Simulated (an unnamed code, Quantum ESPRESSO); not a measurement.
# Mode couplings of TiAl in the B2 ordering in a second program

What λ does ph.x give for TiAl in the B2 ordering, and how does it hang on the broadening? The first relaxation steps of the session are not shown, so no cell shown is the starting entry, unless a step says so.

Method: DFT PBEsol, scalar-relativistic, plane waves, PAW, in the first sound run; inputs show where later runs differ, in the unnamed code and Quantum ESPRESSO 7.5.

The structure was built from a prototype and need not be the compound's stable phase.

## Step 1: The cell after earlier relaxation steps

The structure is cubic, space group Pm-3m (No. 221). The conventional cell has a = 3.155 Å, b = 3.155 Å, c = 3.155 Å, α = 90.00°, β = 90.00°, γ = 90.00°. Nearest to Al lie 8 Ti at 2.73 Å. Ti has 8 Al at 2.73 Å nearest. Farther neighbours are not listed.

## Step 2: Relaxing cell and atoms

Lattice constant and positions set the bands and the force constants, so the cell is relaxed first. Earlier relaxation steps are not shown.

input.yaml

```yaml
crystal:
  lattice:
    - [3.1553184333, 0.0, 0.0]
    - [0.0, 3.1553184333, 0.0]
    - [0.0, 0.0, 3.1553184333]
  atoms:
    - { symbol: Al, position: [0.0, 0.0, 0.0] }
    - { symbol: Ti, position: [0.5, 0.5, 0.5] }
kpoints:
  mp_grid: { grid: [10, 10, 10] }
hamiltonian:
  xc: pbesol
scf:
  occupations: { method: gaussian, width: 0.1 }
output:
  forces: true
  stress: true
  eigenvalues: true
relax:
  adjacent_minimum: "off"
  f_tol: 0.005
  max_steps: 80
  cell: { stress_tol: 0.05 }
```

Command:

```
$ dft run input.yaml --threads 4 --pin off --max-ram 8192MiB --backend cpu --events-out ev --progress --plain --runs-dir out
```

Numbers of over 12 decimals in the logs are rounded to 6 here.

Log:

```text
[the first part of the log is left out]
  E_xc         = -136.938581
  E_vxc        = -151.743087  (∫ρ·V_xc dr)
  E_paw        = -1477.955179  (= ΣΔE_a)
  E_vpaw       = -175.033533  (= ΣTr[D̂ρ^β])
  E_aug_tail   = 0.000109  (compensation charges beyond the density's cutoff)
  E_ewald      = -1121.987716
  E_core_change = 0.158523  (= ΣΔE_core)
  E_smearing   = -0.013731  (= −TS)
  E_closure    = -0.000000  (closes the sum)
  Σ components = -2998.991386   (vs F -2998.991386, Δ=0.00e0)
--- Forces (eV/Å), atoms counted from 1 ---
  atom   1  Al     0.00000000    -0.00000000    -0.00000000
  atom   2  Ti     0.00000000    -0.00000000    -0.00000000
  max |Σ_I F_I| component: 8.43e-30 eV/Å
--- Stress (GPa, compression-positive) ---
       -0.028526       0.000000       0.000000
        0.000000      -0.028526       0.000000
        0.000000       0.000000      -0.028526
  P = ⅓ Tr σ = -0.0285 GPa (-0.285 kbar)
--- Band table (eV; the first three rows and the last of 56) ---
  k-point 0: bands = ["-44.9479", "-21.2581", "-21.2581", "-21.2581", "2.2867", "10.1540", "10.1540", "13.4881", "13.4881", "13.4881", "16.1542", "16.1542"]
  k-point 1: bands = ["-44.9463", "-21.2763", "-21.2565", "-21.2565", "2.4493", "10.0685", "10.2274", "13.2181", "13.2181", "13.5079", "15.5450", "16.5411"]
  k-point 2: bands = ["-44.9421", "-21.3240", "-21.2523", "-21.2523", "2.9278", "9.6497", "10.4311", "12.6939", "12.6939", "13.5604", "14.6994", "17.4260"]
  k-point 55: bands = ["-44.8991", "-21.3965", "-21.3965", "-21.3965", "8.4786", "8.4786", "8.4786", "12.4118", "14.5554", "14.5554", "14.6030", "14.6030"]
--- Relaxed structure (2 steps of the walk, 2 accepted, 1 SCFs on fresh bases) ---
  F+E_penalty+E_count = -2998.99138564 eV   max|allowed force component| = 4.199e-30 eV/Å   (the final SCF, on the basis selected at the relaxed cell)
  cell:  # Å, volume = 31.4404 Å³
    - [3.156187, 0, 0.0]
    - [0, 3.156187, 0.0]
    - [0, 0.0, 3.156187]
  atoms:
    - { symbol: Al, position: [0, 0, 0] }
    - { symbol: Ti, position: [0.5, 0.5, 0.5] }
```

Wall time 1.3 s (4 threads of Arm Neoverse V2, shared host); peak memory 0.32 GiB; 4.1 s of CPU time.

Little changed from the start: no atom moved by 0.005 Å and no cell edge by 0.1 %.

This step gave:

```yaml
pressure: -0.02853 GPa
volume_per_atom: 15.72 Å³
metallic_on_mesh: yes
gap_on_the_k_mesh: 0 eV
```

The largest force is now zero by symmetry and the largest stress component 0.029 GPa.

## Step 3: Second program, ground state

ph.x needs a tightly converged ground state on the same k mesh; the cell is that of the step before.

This step: DFT PBEsol, scalar-relativistic, plane waves, GBRV ultrasoft pseudopotentials (Quantum ESPRESSO 7.5).

pw.in

```
&CONTROL
  calculation = 'scf'
  prefix      = 'x'
  outdir      = './tmp'
  pseudo_dir  = './pseudo'
  tprnfor     = .true.
  tstress     = .true.
/
&SYSTEM
  ibrav       = 1
  celldm(1)   = 5.96432951
  nat         = 2
  ntyp        = 2
  ecutwfc     = 45.0
  ecutrho     = 360.0
  occupations = 'smearing'
  smearing    = 'fd'
  degauss     = 0.00734986
  nbnd        = 17
/
&ELECTRONS
  conv_thr    = 1.0d-11
  mixing_beta = 0.5
/
ATOMIC_SPECIES
 Al     26.9815  Al.upf
 Ti     47.8670  Ti.upf
ATOMIC_POSITIONS crystal
 Al     0.000000000   0.000000000   0.000000000
 Ti     0.500000000   0.500000000   0.500000000
K_POINTS automatic
 6 6 6 0 0 0
```

Command:

```
$ OMP_NUM_THREADS=1 mpirun -n 4 pw.x -nk 4 -in pw.in > pw.x.log
```

Log:

```text
Program PWSCF v.7.5

     This program is part of the open-source Quantum ESPRESSO suite
     for quantum simulation of materials; please cite
         "P. Giannozzi et al., J. Phys.:Condens. Matter 21 395502 (2009);
         "P. Giannozzi et al., J. Phys.:Condens. Matter 29 465901 (2017);
         "P. Giannozzi et al., J. Chem. Phys. 152 154105 (2020);
     in publications or presentations arising from this work. More details at

     G-vector sticks info
     --------------------
     sticks:   dense  smooth     PW     G-vecs:    dense   smooth      PW
     Sum        1009     509    169                24405     8709    1575

     Using Slab Decomposition

     bravais-lattice index     =            1
     lattice parameter (alat)  =       5.9643  a.u.
     unit-cell volume          =     212.1704 (a.u.)^3
     number of atoms/cell      =            2
     number of atomic types    =            2
     number of electrons       =        15.00
     number of Kohn-Sham states=           17
     kinetic-energy cutoff     =      45.0000  Ry
     charge density cutoff     =     360.0000  Ry
     scf convergence threshold =      1.0E-11
     mixing beta               =       0.5000
     number of iterations used =            8  plain     mixing
     Exchange-correlation= SLA  PW   PSX  PSC
                           (   1   4  10   8   0   0   0)

     celldm(1)=   5.964330  celldm(2)=   0.000000  celldm(3)=   0.000000
     celldm(4)=   0.000000  celldm(5)=   0.000000  celldm(6)=   0.000000

     crystal axes: (cart. coord. in units of alat)
               a(1) = (   1.000000   0.000000   0.000000 )
               a(2) = (   0.000000   1.000000   0.000000 )
               a(3) = (   0.000000   0.000000   1.000000 )

     reciprocal axes: (cart. coord. in units 2 pi/alat)
               b(1) = (  1.000000  0.000000  0.000000 )
               b(2) = (  0.000000  1.000000  0.000000 )
               b(3) = (  0.000000  0.000000  1.000000 )

     PseudoPot. # 1 for Al read from file:
     ./pseudo/Al.upf
     Pseudo is Ultrasoft + core correction, Zval =  3.0
     Using radial grid of  893 points,  3 beta functions with:
                l(1) =   0
                l(2) =   1
                l(3) =   2
     Q(r) pseudized with  8 coefficients,  rinner =    0.900   0.900   0.900
                                                       0.900   0.900

     PseudoPot. # 2 for Ti read from file:
     ./pseudo/Ti.upf
     Pseudo is Ultrasoft + core correction, Zval = 12.0
     Using radial grid of  851 points,  6 beta functions with:
                l(1) =   0
                l(2) =   0
                l(3) =   1
                l(4) =   1
                l(5) =   2
                l(6) =   2
     Q(r) pseudized with  6 coefficients,  rinner =    1.000   1.000   1.000
                                                       1.000   1.000

     atomic species   valence    mass     pseudopotential
     Al                3.00    26.98150     Al( 1.00)
     Ti               12.00    47.86700     Ti( 1.00)

     48 Sym. Ops., with inversion, found

   Cartesian axes

     site n.     atom                  positions (alat units)
         1        Al     tau(   1) = (   0.0000000   0.0000000   0.0000000  )
         2        Ti     tau(   2) = (   0.5000000   0.5000000   0.5000000  )

     number of k points=    20  Fermi-Dirac smearing, width (Ry)=  0.0073
                       cart. coord. in units 2pi/alat
        k(    1) = (   0.0000000   0.0000000   0.0000000), wk =   0.0092593
        k(    2) = (   0.0000000   0.0000000   0.1666667), wk =   0.0555556
        k(    3) = (   0.0000000   0.0000000   0.3333333), wk =   0.0555556
        k(    4) = (   0.0000000   0.0000000  -0.5000000), wk =   0.0277778
        k(    5) = (   0.0000000   0.1666667   0.1666667), wk =   0.1111111
        k(    6) = (   0.0000000   0.1666667   0.3333333), wk =   0.2222222
        k(    7) = (   0.0000000   0.1666667  -0.5000000), wk =   0.1111111
        k(    8) = (   0.0000000   0.3333333   0.3333333), wk =   0.1111111
        k(    9) = (   0.0000000   0.3333333  -0.5000000), wk =   0.1111111
        k(   10) = (   0.0000000  -0.5000000  -0.5000000), wk =   0.0277778
        k(   11) = (   0.1666667   0.1666667   0.1666667), wk =   0.0740741
        k(   12) = (   0.1666667   0.1666667   0.3333333), wk =   0.2222222
        k(   13) = (   0.1666667   0.1666667  -0.5000000), wk =   0.1111111
        k(   14) = (   0.1666667   0.3333333   0.3333333), wk =   0.2222222
        k(   15) = (   0.1666667   0.3333333  -0.5000000), wk =   0.2222222
        k(   16) = (   0.1666667  -0.5000000  -0.5000000), wk =   0.0555556
        k(   17) = (   0.3333333   0.3333333   0.3333333), wk =   0.0740741
        k(   18) = (   0.3333333   0.3333333  -0.5000000), wk =   0.1111111
        k(   19) = (   0.3333333  -0.5000000  -0.5000000), wk =   0.0555556
        k(   20) = (  -0.5000000  -0.5000000  -0.5000000), wk =   0.0092593

     Dense  grid:    24405 G-vectors     FFT dimensions: (  40,  40,  40)

     Smooth grid:     8709 G-vectors     FFT dimensions: (  25,  25,  25)

     Check: negative core charge=   -0.000008

     Initial potential from superposition of free atoms

     starting charge      13.9976, renormalised to      15.0000

     negative rho (up, down):  7.229E-04 0.000E+00
     Starting wfcs are   14 randomized atomic wfcs +    3 random wfcs

     Self-consistent Calculation

     iteration #  1     ecut=    45.00 Ry     beta= 0.50
     Davidson diagonalization with overlap
     ethr =  1.00E-02,  avg # of iterations =  5.3

     negative rho (up, down):  1.144E-03 0.000E+00

     total energy              =    -125.64274380 Ry
     estimated scf accuracy    <       0.55707366 Ry

     iteration #  2     ecut=    45.00 Ry     beta= 0.50
     Davidson diagonalization with overlap
     ethr =  3.71E-03,  avg # of iterations =  2.1

     negative rho (up, down):  6.104E-04 0.000E+00

     total energy              =    -125.77397173 Ry
     estimated scf accuracy    <       0.38480853 Ry

     iteration #  3     ecut=    45.00 Ry     beta= 0.50
     Davidson diagonalization with overlap
     ethr =  2.57E-03,  avg # of iterations =  1.1

     negative rho (up, down):  5.341E-04 0.000E+00

     total energy              =    -125.85006234 Ry
     estimated scf accuracy    <       0.00755517 Ry

     iteration #  4     ecut=    45.00 Ry     beta= 0.50
     Davidson diagonalization with overlap
     ethr =  5.04E-05,  avg # of iterations =  2.1

     negative rho (up, down):  5.224E-04 0.000E+00

     total energy              =    -125.85179070 Ry
     estimated scf accuracy    <       0.00149279 Ry

     iteration #  5     ecut=    45.00 Ry     beta= 0.50
     Davidson diagonalization with overlap
     ethr =  9.95E-06,  avg # of iterations =  2.1

     negative rho (up, down):  5.110E-04 0.000E+00

     total energy              =    -125.85222305 Ry
     estimated scf accuracy    <       0.00043093 Ry

     iteration #  6     ecut=    45.00 Ry     beta= 0.50
     Davidson diagonalization with overlap
     ethr =  2.87E-06,  avg # of iterations =  1.6

     negative rho (up, down):  5.109E-04 0.000E+00

     total energy              =    -125.85229487 Ry
     estimated scf accuracy    <       0.00000016 Ry

     iteration #  7     ecut=    45.00 Ry     beta= 0.50
     Davidson diagonalization with overlap
     ethr =  1.06E-09,  avg # of iterations =  3.4

     negative rho (up, down):  5.108E-04 0.000E+00

     total energy              =    -125.85229537 Ry
     estimated scf accuracy    <       0.00000004 Ry

     iteration #  8     ecut=    45.00 Ry     beta= 0.50
     Davidson diagonalization with overlap
     ethr =  2.42E-10,  avg # of iterations =  1.1

     negative rho (up, down):  5.107E-04 0.000E+00

     total energy              =    -125.85229537 Ry
     estimated scf accuracy    <          9.8E-09 Ry

     iteration #  9     ecut=    45.00 Ry     beta= 0.50
     Davidson diagonalization with overlap
     ethr =  6.57E-11,  avg # of iterations =  1.0

     negative rho (up, down):  5.107E-04 0.000E+00

     total energy              =    -125.85229537 Ry
     estimated scf accuracy    <          2.2E-09 Ry

     iteration # 10     ecut=    45.00 Ry     beta= 0.50
     Davidson diagonalization with overlap
     ethr =  1.45E-11,  avg # of iterations =  1.1

     negative rho (up, down):  5.107E-04 0.000E+00

     total energy              =    -125.85229537 Ry
     estimated scf accuracy    <          9.5E-11 Ry

     iteration # 11     ecut=    45.00 Ry     beta= 0.50
     Davidson diagonalization with overlap
     ethr =  6.34E-13,  avg # of iterations =  1.9

     negative rho (up, down):  5.107E-04 0.000E+00

     total energy              =    -125.85229537 Ry
     estimated scf accuracy    <          2.9E-11 Ry

     iteration # 12     ecut=    45.00 Ry     beta= 0.50
     Davidson diagonalization with overlap
     ethr =  1.91E-13,  avg # of iterations =  1.0

     negative rho (up, down):  5.107E-04 0.000E+00

     End of self-consistent calculation

          k = 0.0000 0.0000 0.0000 (  1045 PWs)   bands (ev):

   -44.9538 -21.2601 -21.2601 -21.2601   2.2462  10.1603  10.1603  13.4909
    13.4909  13.4909  16.1198  16.1198  16.1198  20.6314  20.6314  23.6096
    29.8169

          k = 0.0000 0.0000 0.1667 (  1081 PWs)   bands (ev):

   -44.9496 -21.3080 -21.2558 -21.2558   2.6945   9.8440  10.3556  12.8685
    12.8685  13.5421  14.9080  17.0718  17.0718  20.0417  21.6794  25.2066
    26.8650

          k = 0.0000 0.0000 0.3333 (  1089 PWs)   bands (ev):

   -44.9411 -21.4028 -21.2472 -21.2472   3.9693   8.2633  10.8049  12.0767
    12.0767  13.6473  14.4770  18.8388  18.9234  18.9234  22.3809  23.8267
    23.8267

          k = 0.0000 0.0000-0.5000 (  1108 PWs)   bands (ev):

   -44.9369 -21.4497 -21.2429 -21.2429   5.5680   6.3571  11.0704  11.7734
    11.7734  13.7014  14.7532  18.2187  21.0560  21.0560  21.3030  21.3030
    22.6675

          k = 0.0000 0.1667 0.1667 (  1081 PWs)   bands (ev):

   -44.9454 -21.3053 -21.3009 -21.2516   3.1259   9.9879  10.1652  12.2139
    12.7850  13.1911  15.3181  16.0026  17.8664  20.3411  22.9215  24.6784
    26.0883

          k = 0.0000 0.1667 0.3333 (  1086 PWs)   bands (ev):

   -44.9370 -21.3966 -21.2931 -21.2430   4.3421   8.5393  10.5976  11.7064
    12.1871  13.2199  14.6490  17.0560  19.4863  19.5831  22.2035  23.9606
    24.4089

          k = 0.0000 0.1667-0.5000 (  1090 PWs)   bands (ev):

   -44.9328 -21.4428 -21.2882 -21.2388   5.7576   6.8252  11.1890  11.2024
    11.9052  13.2944  14.7142  17.9667  19.0993  20.7519  21.0433  22.0224
    24.9765

          k = 0.0000 0.3333 0.3333 (  1075 PWs)   bands (ev):

   -44.9288 -21.3863 -21.3819 -21.2347   5.3370   8.9475   9.6691  11.5067
    12.3532  12.6235  14.6213  16.3005  18.4686  20.2517  21.8855  24.2460
    25.6024

          k = 0.0000 0.3333-0.5000 (  1084 PWs)   bands (ev):

[...]
25.1098

          k = 0.0000-0.5000-0.5000 (  1092 PWs)   bands (ev):

[...]
24.3733

          k = 0.1667 0.1667 0.1667 (  1081 PWs)   bands (ev):

[...]
25.1802

          k = 0.1667 0.1667 0.3333 (  1085 PWs)   bands (ev):

[...]
24.6425

          k = 0.1667 0.1667-0.5000 (  1090 PWs)   bands (ev):

[...]
24.2897

          k = 0.1667 0.3333 0.3333 (  1076 PWs)   bands (ev):

[...]
24.9859

          k = 0.1667 0.3333-0.5000 (  1080 PWs)   bands (ev):

[...]
25.9621

          k = 0.1667-0.5000-0.5000 (  1092 PWs)   bands (ev):

[...]
26.8799

          k = 0.3333 0.3333 0.3333 (  1070 PWs)   bands (ev):

   -44.9167 -21.3705 -21.3651 -21.3651   6.4802   9.2074   9.2074  11.8609
    12.5300  12.5300  15.2581  16.1715  16.1715  19.7673  19.9545  19.9545
    26.5470

          k = 0.3333 0.3333-0.5000 (  1068 PWs)   bands (ev):

   -44.9127 -21.4103 -21.3628 -21.3594   7.2090   8.6111   9.0553  12.3099
    12.5684  13.4834  14.5514  14.8850  17.2758  18.3137  19.1958  20.5177
    25.1246

          k = 0.3333-0.5000-0.5000 (  1064 PWs)   bands (ev):

   -44.9087 -21.4041 -21.4041 -21.3555   7.7618   8.6661   8.6661  12.4643
    13.5972  13.9339  13.9339  14.5430  16.0104  18.4303  19.4818  19.4818
    23.5431

          k =-0.5000-0.5000-0.5000 (  1064 PWs)   bands (ev):

   -44.9047 -21.3980 -21.3980 -21.3980   8.4516   8.4516   8.4516  12.3523
    14.5598  14.5598  14.6246  14.6246  14.6246  18.3554  18.3554  18.3554
    22.1223

     the Fermi energy is    11.6326 ev

!    total energy              =    -125.85229537 Ry
     estimated scf accuracy    <          9.5E-13 Ry
     smearing contrib. (-TS)   =      -0.00544427 Ry
     internal energy E=F+TS    =    -125.84685110 Ry

     The total energy is F=E-TS. E is the sum of the following terms:
     one-electron contribution =     -52.50874246 Ry
     hartree contribution      =      31.35855169 Ry
     xc contribution           =     -22.23208432 Ry
     ewald contribution        =     -82.46457601 Ry

     convergence has been achieved in  12 iterations

     negative rho (up, down):  5.107E-04 0.000E+00

     Forces acting on atoms (cartesian axes, Ry/au):

     atom    1 type  1   force =     0.00000000    0.00000000    0.00000000
     atom    2 type  2   force =     0.00000000    0.00000000    0.00000000

     Total force =     0.000000     Total SCF correction =     0.000000

     Computing stress (Cartesian axis) and pressure

     negative rho (up, down):  5.107E-04 0.000E+00
          total   stress  (Ry/bohr**3)                   (kbar)     P=       -0.58
  -0.00000394   0.00000000   0.00000000           -0.58        0.00        0.00
   0.00000000  -0.00000394   0.00000000            0.00       -0.58        0.00
   0.00000000   0.00000000  -0.00000394            0.00        0.00       -0.58

     Writing all to output data dir ./tmp/x.save/ :
     XML data file, charge density, pseudopotentials, collected wavefunctions

   JOB DONE.
```

This step gave:

* pressure: -0.05800 GPa

With these potentials, mesh and smearing the cell is at -0.058 GPa.

[end of part 1 of 4]

[Logs are printed without paths, hosts, clocks, repeated set-up lines and the standing remarks that a program may print on its own settings, such as how far it seeks lower states.]

[Hosts, paths, dates, database ids (printed as entryN), source tags and the programs' standing remarks are cut or masked in the printed files.]
